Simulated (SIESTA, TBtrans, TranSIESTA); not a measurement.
# Sn chain with two P atoms in line: electron transport, part 4 of 5

Aim: the current through Sn chain with two P atoms in line as the bias grows, with the potential solved under bias. The current runs along the third cell vector; the first and last atoms are layers of the leads.

SIESTA 5.4.2, TranSIESTA 5.4.2 and TBtrans 5.4.2; PBE, numerical atomic orbitals (DZP), PseudoDojo norm-conserving files converted to PSML; Green functions with half-infinite leads (the session's first sound run).

So far, transmission at the Fermi level: step 4 (T(E) at 0 V, case first run) 2.61; step 6 (bias 0.2 V) 2.62. Also open channels of the lead: step 4 3.00.

## 8. Transmission and current under bias, bias 0.4 V

This step: PBE, numerical atomic orbitals (DZP), PseudoDojo norm-conserving files converted to PSML; open system by non-equilibrium Green functions (TBtrans 5.4.2).

File TBT.fdf:

```
TS.Voltage 0.4 eV
%block TBT.k
  1 0 0 0.0
  0 1 0 0.0
  0 0 1 0.0
%endblock TBT.k
%block TBT.Contour.line
  from -2.0125 eV to 2.0125 eV
  delta 0.025 eV
  method mid-rule
%endblock TBT.Contour.line
TBT.T.Bulk true
TBT.DOS.Gf true
TBT.T.Eig 3
TBT.Elecs.Eta 0.0001 eV
TBT.DOS.A true
TBT.Current.Orb true
%include DEV.fdf
```

Run with:

```sh
$ OMP_NUM_THREADS=1 mpirun -n 2 tbtrans TBT.fdf > main.tbt0.4.out
```

What it wrote:

```text
[set-up: chosen lines alone; mixer, timer, moment and ruler lines and repeats of a warning are left out throughout]
                           *  WELCOME TO TBtrans  *
reinit: Reading from file TBT.fdf
reinit: System Label: DEV
tbt: Number of transport k-points = 1
tbt: Electronic temperature (reference)             =  300.0000 K
tbt: Voltage                                        =    0.4000 Volts
tbt:           >> Electrodes <<
tbt: >> Left
tbt:   Chemical shift                               =    0.200000 eV
tbt:   Electronic temperature                       =  300.000000 K
[...]
tbt:   Chemical shift                               =   -0.200000 eV
tbt:   Electronic temperature                       =  300.000000 K
tbt:   Electrode self-energy imaginary Eta          =  0.1000E-03 eV
ts:              >> TBtrans contour <<
 Left principal cell is perfect!
 Right principal cell is perfect!
Region (6): [A]-device
  [ 4 -- 9 ]
  [ 1 -- 3 ]
  [ 4 -- 5 ]
  [ 10 -- 12 ]
  [ 8 -- 9 ]
Region (3): [TRI] device region
tbt: [memory] sum of electrode and sparse: 869.328 kB
tbt: Estimated file size of DEV.TBT.nc: 4.582 MB
[...]
Currents (ensure entire Fermi function window):
Left -> Right, V [V] / I [A]: 0.400000     V / 0.406604E-04 A
Left -> Right, V [V] / P [W]: 0.400000     V / -.815263E-05 W
```

Elapsed: 2.3 s, on 2 MPI ranks of Arm Neoverse V2, shared host; peak memory 0.19 GiB.

One spin; bias 0.4 V. The transmission by energy, zero at the mean Fermi level:

```
energy (eV)  transmission
     -2.000         0.531
     -1.800         0.569
     -1.600         0.599
     -1.400         0.625
     -1.200         0.649
     -1.000         0.670
     -0.800         0.691
     -0.600          1.54
     -0.400          2.56
     -0.200          2.64
      0.000          2.62
      0.200          2.61
      0.400          2.60
      0.600          2.61
      0.800          2.64
      1.000          2.67
      1.200          2.71
      1.400          2.76
      1.600          2.81
      1.800          2.85
      2.000          2.88
```

The current is 81.3 μA for both spins, so I/V is 2.62 G0. TBtrans prints one spin, half of that. By hand: Landauer's sum over the window from -0.2 to 0.2 eV: T at five even points is 2.64, 2.64, 2.62, 2.61, 2.61, Simpson's rule gives a mean of 2.62, and I ≈ 77.48 µS × 2.62 × 0.4 V = 81.3 μA, with sharp Fermi edges.

## 9. The open system under bias, bias 0.6 V

This step: PBE, numerical atomic orbitals (DZP), PseudoDojo norm-conserving files converted to PSML; open system by non-equilibrium Green functions (TranSIESTA 5.4.2).

The bias moves on to 0.6 V from the last converged density.

File DEV.fdf:

```
SystemLabel DEV
NumberOfAtoms 12
NumberOfSpecies 2
%block ChemicalSpeciesLabel
  1 50 Sn
  2 15 P
%endblock ChemicalSpeciesLabel
LatticeConstant 1.0 Ang
%block LatticeVectors
  9.000000 0.000000 0.000000
  0.000000 9.000000 0.000000
  0.000000 0.000000 31.538600
%endblock LatticeVectors
AtomicCoordinatesFormat Ang
%block AtomicCoordinatesAndAtomicSpecies
  4.500000 4.500000 1.375000 1
  4.500000 4.500000 4.125000 1
  4.500000 4.500000 6.875000 1
  4.500000 4.500000 9.625000 1
  4.500000 4.500000 12.375000 1
  4.500000 4.500000 14.749300 2
  4.500000 4.500000 16.789300 2
  4.500000 4.500000 19.163600 1
  4.500000 4.500000 21.913600 1
  4.500000 4.500000 24.663600 1
  4.500000 4.500000 27.413600 1
  4.500000 4.500000 30.163600 1
%endblock AtomicCoordinatesAndAtomicSpecies
XC.Functional GGA
XC.Authors PBE
PAO.BasisSize DZP
PAO.EnergyShift 0.01 Ry
PAO.SplitNorm 0.15
Mesh.Cutoff 250 Ry
ElectronicTemperature 300 K
Spin non-polarized
MaxSCFIterations 120
SCF.MustConverge true
SCF.DM.Tolerance 0.002
SCF.H.Tolerance 0.03 eV
TS.SCF.DM.Tolerance 0.0001
TS.SCF.H.Tolerance 3.675e-04 Ry
SCF.Mixer.Method Pulay
SCF.Mixer.Weight 0.1
SCF.Mixer.History 4
WriteMullikenPop 1
%block kgrid.MonkhorstPack
  1 0 0 0.0
  0 1 0 0.0
  0 0 5 0.0
%endblock kgrid.MonkhorstPack
%block TS.Elecs
  Left
  Right
%endblock TS.Elecs
%block TS.Elec.Left
  HS ELEC.TSHS
  DM-init bulk
  chemical-potential Left
  semi-inf-direction -A3
  electrode-position 1
  bulk true
  Eta 0.0001 eV
  Out-of-core true
  tbt.Out-of-core false
%endblock TS.Elec.Left
%block TS.Elec.Right
  HS ELEC.TSHS
  DM-init bulk
  chemical-potential Right
  semi-inf-direction +A3
  electrode-position end -1
  bulk true
  Eta 0.0001 eV
  Out-of-core true
  tbt.Out-of-core false
%endblock TS.Elec.Right
%block TS.ChemPots
  Left
  Right
%endblock TS.ChemPots
%block TS.ChemPot.Left
  mu V/2
  contour.eq
    begin
      C-Left
      T-Left
    end
%endblock TS.ChemPot.Left
%block TS.Contour.C-Left
  part circle
  from -50.0 eV + V/2 to -10 kT + V/2
  points 25
  method g-legendre
%endblock TS.Contour.C-Left
%block TS.Contour.T-Left
  part tail
  from prev to inf
  points 10
  method g-fermi
%endblock TS.Contour.T-Left
%block TS.ChemPot.Right
  mu -V/2
  contour.eq
    begin
      C-Right
      T-Right
    end
%endblock TS.ChemPot.Right
%block TS.Contour.C-Right
  part circle
  from -50.0 eV - V/2 to -10 kT - V/2
  points 25
  method g-legendre
%endblock TS.Contour.C-Right
%block TS.Contour.T-Right
  part tail
  from prev to inf
  points 10
  method g-fermi
%endblock TS.Contour.T-Right
TS.Elecs.Neglect.Principal true
TS.Contours.Eq.Pole 2.5 eV
%block TS.Contours.nEq
  neq
%endblock TS.Contours.nEq
%block TS.Contour.nEq.neq
  part line
  from -|V|/2 - 5 kT to |V|/2 + 5 kT
  delta 0.02 eV
  method mid-rule
%endblock TS.Contour.nEq.neq
SaveElectrostaticPotential true
DM.UseSaveDM true
SolutionMethod transiesta
TS.Voltage 0.6 eV
TS.SCF.dQ.Converge false
TS.Contours.nEq.Eta 0.005 eV
```

Run with:

```sh
$ OMP_NUM_THREADS=1 mpirun -n 2 siesta DEV.fdf > main.scf0.6.out
```

What it wrote:

```text
[...]
initatomlists: Number of atoms, orbitals, and projectors:     12   206   216
siesta: k-grid: Number of k-points = 3
ts: Voltage                                         =    0.6000 Volts
Attempting to read DM, EDM from TSDE file... Succeeded...
InitMesh: MESH = 90 x 90 x 300 = 2430000
[...]
iscf     Eharris(eV)        E_KS(eV)     FreeEng(eV)     dDmax    Ef(eV) dHmax(eV)
[...]
ts-scf:   10   -25815.618273   -25815.616534   -25815.616534  0.000221 -4.141955  0.008232
ts-q:    64.990    40.954     0.998    40.954     1.054 -0.375E-02
[...]
ts-q:    64.991    40.954     0.998    40.954     1.054 -0.350E-02
ts-scf:   13   -25815.611373   -25815.611355   -25815.611355  0.000089 -4.141955  0.001402
[...]
SCF Convergence by DM+H criterion
max |DM_out - DM_in|         :     0.0000885944
max |H_out - H_in|      (eV) :     0.0014020195
     Q(TS) - Q(dev)          :    -0.0035004336
SCF cycle converged after 13 iterations
Total charge                  [Q]  :    149.99650
Excess charge                [dQ]  : -3.50043E-03
siesta:         Total =  -21791.922944
siesta:         Fermi =      -4.141955
dhscf: Vacuum level (max, mean) =    0.417221    0.080234 eV
Job completed
```

Wall time 22 s (2 MPI ranks); peak memory 0.73 GiB.

Electrostatic, mean over the points within 1.5 Å of the atoms' projections. Potential energy less that at 0 V, bias 0.6 V against z:

z (Å), potential energy less that at 0 V, bias 0.6 V (eV) and a bar from the least value:
```
        0      0.300 ##############################
        1      0.285 #############################
        2      0.270 #############################
        3      0.255 ############################
        4      0.242 ###########################
        5      0.233 ###########################
        6      0.240 ###########################
        7      0.283 #############################
        8      0.253 ############################
        9      0.093 ####################
       10      0.065 ###################
       11      0.052 ##################
       12     -0.017 ###############
       13     -0.025 ##############
       14     -0.024 ##############
       15      0.023 #################
       16     -0.005 ###############
       17     -0.048 #############
       18     -0.004 ###############
       19      0.000 ################
       20     -0.005 ###############
       21     -0.081 ############
       22     -0.098 ###########
       23     -0.222 #####
       24     -0.326 
       25     -0.285 ##
       26     -0.257 ###
       27     -0.253 ####
       28     -0.259 ###
       29     -0.269 ###
       30     -0.281 ##
       31     -0.294 ##
```

The open region is not held to a fixed charge; it ends 0.0035 electron under neutrality, which is small. Over a third of the bias falls in the electrode layers or within 2 Å of them; a longer scattering region was not tried.

## 10. Transmission and current under bias, bias 0.6 V

This step: PBE, numerical atomic orbitals (DZP), PseudoDojo norm-conserving files converted to PSML; open system by non-equilibrium Green functions (TBtrans 5.4.2).

Edit TBT.fdf of step 8 so:

```diff
@@ -1,2 +1,2 @@
-TS.Voltage 0.4 eV
+TS.Voltage 0.6 eV
 %block TBT.k
```

Run with:

```sh
$ OMP_NUM_THREADS=1 mpirun -n 2 tbtrans TBT.fdf > main.tbt0.6.out
```

What it wrote:

```text
[set-up: chosen lines alone; mixer, timer, moment and ruler lines and repeats of a warning are left out throughout]
                           *  WELCOME TO TBtrans  *
reinit: Reading from file TBT.fdf
reinit: System Label: DEV
tbt: Number of transport k-points = 1
tbt: Electronic temperature (reference)             =  300.0000 K
tbt: Voltage                                        =    0.6000 Volts
tbt:           >> Electrodes <<
tbt: >> Left
tbt:   Chemical shift                               =    0.300000 eV
tbt:   Electronic temperature                       =  300.000000 K
[...]
tbt:   Chemical shift                               =   -0.300000 eV
tbt:   Electronic temperature                       =  300.000000 K
tbt:   Electrode self-energy imaginary Eta          =  0.1000E-03 eV
ts:              >> TBtrans contour <<
 Left principal cell is perfect!
 Right principal cell is perfect!
Region (6): [A]-device
  [ 4 -- 9 ]
  [ 1 -- 3 ]
  [ 4 -- 5 ]
  [ 10 -- 12 ]
  [ 8 -- 9 ]
Region (3): [TRI] device region
tbt: [memory] sum of electrode and sparse: 869.328 kB
tbt: Estimated file size of DEV.TBT.nc: 4.582 MB
[...]
Currents (ensure entire Fermi function window):
Left -> Right, V [V] / I [A]: 0.600000     V / 0.612075E-04 A
Left -> Right, V [V] / P [W]: 0.600000     V / -.184500E-04 W
```

Wall time 2.3 s (2 MPI ranks); peak memory 0.19 GiB.

One spin; bias 0.6 V. Table of transmission by energy, zero at the mean Fermi level:

```
energy (eV)  transmission
     -2.000         0.521
     -1.900         0.544
     -1.800         0.564
     -1.700         0.582
     -1.600         0.597
     -1.500         0.611
     -1.400         0.624
     -1.300         0.637
     -1.200         0.649
     -1.100         0.660
     -1.000         0.671
     -0.900         0.682
     -0.800         0.692
     -0.700         0.702
     -0.600         0.713
     -0.500          1.46
     -0.400          2.45
     -0.300          2.63
     -0.200          2.67
     -0.100          2.66
      0.000          2.64
      0.100          2.62
      0.200          2.60
      0.300          2.59
      0.400          2.59
      0.500          2.59
      0.600           2.6
      0.700          2.61
      0.800          2.62
      0.900          2.64
      1.000          2.66
      1.100          2.68
      1.200          2.70
      1.300          2.73
      1.400          2.75
      1.500          2.78
      1.600          2.80
      1.700          2.83
      1.800          2.85
      1.900          2.87
      2.000          2.88
```

The current is 122 μA for both spins, so I/V is 2.63 G0. TBtrans prints one spin, half of that.

## 11. Transmission and current under bias, bias 0.8 V

The self-consistent run for this step, of the same form as before, is left out; it ended after 14 cycles with 0.022 electron out of balance.

Edit TBT.fdf of step 10 so:

```diff
@@ -1,2 +1,2 @@
-TS.Voltage 0.6 eV
+TS.Voltage 0.8 eV
 %block TBT.k
```

Run with:

```sh
$ OMP_NUM_THREADS=1 mpirun -n 2 tbtrans TBT.fdf > main.tbt0.8.out
```

What it wrote:

```text
[set-up: chosen lines alone; mixer, timer, moment and ruler lines and repeats of a warning are left out throughout]
                           *  WELCOME TO TBtrans  *
reinit: Reading from file TBT.fdf
reinit: System Label: DEV
tbt: Number of transport k-points = 1
tbt: Electronic temperature (reference)             =  300.0000 K
tbt: Voltage                                        =    0.8000 Volts
tbt:           >> Electrodes <<
tbt: >> Left
tbt:   Chemical shift                               =    0.400000 eV
tbt:   Electronic temperature                       =  300.000000 K
[...]
tbt:   Chemical shift                               =   -0.400000 eV
tbt:   Electronic temperature                       =  300.000000 K
tbt:   Electrode self-energy imaginary Eta          =  0.1000E-03 eV
ts:              >> TBtrans contour <<
 Left principal cell is perfect!
 Right principal cell is perfect!
Region (6): [A]-device
  [ 4 -- 9 ]
  [ 1 -- 3 ]
  [ 4 -- 5 ]
  [ 10 -- 12 ]
  [ 8 -- 9 ]
Region (3): [TRI] device region
tbt: [memory] sum of electrode and sparse: 869.328 kB
tbt: Estimated file size of DEV.TBT.nc: 4.582 MB
[...]
Currents (ensure entire Fermi function window):
Left -> Right, V [V] / I [A]: 0.800000     V / 0.796596E-04 A
Left -> Right, V [V] / P [W]: 0.800000     V / -.315608E-04 W
```

The job ended after 2.2 s (2 MPI ranks; peak memory 0.19 GiB).

One spin; bias 0.8 V. The transmission by energy, zero at the mean Fermi level:

energy (eV), transmission and a bar from the least value:
```
   -2.000       0.50 
   -1.900       0.53 
   -1.800       0.56 #
   -1.700       0.58 #
   -1.600       0.60 #
   -1.500       0.61 #
   -1.400       0.63 ##
   -1.300       0.64 ##
   -1.200       0.65 ##
   -1.100       0.66 ##
   -1.000       0.67 ##
   -0.900       0.69 ##
   -0.800       0.70 ##
   -0.700       0.71 ###
   -0.600       0.72 ###
   -0.500       0.73 ###
   -0.400       1.67 ###############
   -0.300       2.68 ###########################
   -0.225       2.74 ############################
   -0.200       2.74 ############################
   -0.100       2.69 ############################
    0.000       2.63 ###########################
    0.100       2.59 ##########################
    0.200       2.56 ##########################
    0.300       2.54 ##########################
    0.400       2.54 ##########################
    0.500       2.54 ##########################
    0.600       2.55 ##########################
    0.700       2.56 ##########################
    0.800       2.58 ##########################
    0.900       2.60 ##########################
    1.000       2.62 ###########################
    1.100       2.65 ###########################
    1.200       2.68 ###########################
    1.300       2.71 ############################
    1.400       2.74 ############################
    1.500       2.78 #############################
    1.600       2.81 #############################
    1.700       2.84 #############################
    1.800       2.86 ##############################
    1.900       2.88 ##############################
    2.000       2.89 ##############################
```

The current is 159 μA for both spins, so I/V is 2.57 G0. TBtrans prints one spin, half of that. By hand: Landauer's sum over the window from -0.4 to 0.4 eV: T at five even points is 1.67, 2.74, 2.63, 2.56, 2.54, Simpson's rule gives a mean of 2.55, and I ≈ 77.48 µS × 2.55 × 0.8 V = 158 μA, with sharp Fermi edges.

## 12. Self-consistent junction under bias, bias 1 V

This step: PBE, numerical atomic orbitals (DZP), PseudoDojo norm-conserving files converted to PSML; open system by non-equilibrium Green functions (TranSIESTA 5.4.2).

The bias moves on to 1 V from the last converged density.

Edit DEV.fdf of step 9 so:

```diff
@@ -135,3 +135,3 @@
 SolutionMethod transiesta
-TS.Voltage 0.6 eV
+TS.Voltage 1.0 eV
 TS.SCF.dQ.Converge false
```

Run with:

```sh
$ OMP_NUM_THREADS=1 mpirun -n 2 siesta DEV.fdf > main.scf1.out
```

What it wrote:

```text
[...]
initatomlists: Number of atoms, orbitals, and projectors:     12   206   216
siesta: k-grid: Number of k-points = 3
ts: Voltage                                         =    1.0000 Volts
Attempting to read DM, EDM from TSDE file... Succeeded...
InitMesh: MESH = 90 x 90 x 300 = 2430000
[...]
iscf     Eharris(eV)        E_KS(eV)     FreeEng(eV)     dDmax    Ef(eV) dHmax(eV)
[...]
ts-scf:   15   -25815.184633   -25815.182292   -25815.182292  0.000356 -4.141955  0.007701
ts-q:    65.070    40.954     0.856    40.954     1.041 -0.789E-01
[...]
ts-q:    65.069    40.954     0.857    40.954     1.041 -0.792E-01
ts-scf:   18   -25815.184454   -25815.183414   -25815.183414  0.000079 -4.141955  0.002873
[...]
SCF Convergence by DM+H criterion
max |DM_out - DM_in|         :     0.0000788454
max |H_out - H_in|      (eV) :     0.0028733000
     Q(TS) - Q(dev)          :    -0.0792251818
SCF cycle converged after 18 iterations
Total charge                  [Q]  :    149.92077
Excess charge                [dQ]  : -7.92252E-02
siesta:         Total =  -21791.495003
siesta:         Fermi =      -4.141955
dhscf: Vacuum level (max, mean) =    0.509509   -0.030880 eV
Job completed
```

Wall time 28 s (2 MPI ranks); peak memory 0.73 GiB.

Electrostatic, mean over the points within 1.5 Å of the atoms' projections. Potential energy less that at 0 V, bias 1 V against z:

z (Å), potential energy less that at 0 V, bias 1 V (eV) and a bar from the least value:
```
        0      0.500 ##############################
        1      0.460 #############################
        2      0.414 ############################
        3      0.364 ##########################
        4      0.314 #########################
        5      0.273 #######################
        6      0.273 #######################
        7      0.375 ##########################
        8      0.191 #####################
        9     -0.282 #######
       10     -0.252 ########
       11      0.006 ################
       12     -0.064 ##############
       13     -0.117 ############
       14     -0.255 ########
       15     -0.185 ##########
       16     -0.152 ###########
       17     -0.245 #########
       18     -0.239 #########
       19     -0.267 ########
       20     -0.239 #########
       21     -0.274 ########
       22     -0.280 ########
       23     -0.408 ####
       24     -0.542 
       25     -0.481 ##
       26     -0.425 ###
       27     -0.409 ####
       28     -0.413 ####
       29     -0.429 ###
       30     -0.453 ###
       31     -0.484 ##
```

The open region is not held to a fixed charge; it ends 0.079 electron under neutrality, which can shift levels. Over a third of the bias falls in the electrode layers or within 2 Å of them; a longer scattering region was not tried.

[end of part 4 of 5]

[Logs are printed without paths, hosts, clocks, repeated set-up lines and the standing remarks that a program may print on its own settings, such as how far it seeks lower states.]

[Hosts, paths, dates, database ids (printed as entryN), source tags and the programs' standing remarks are cut or masked in the printed files.]

[The hand estimate by Mott's formula is printed only where it lies within 25 % of the full integral.]
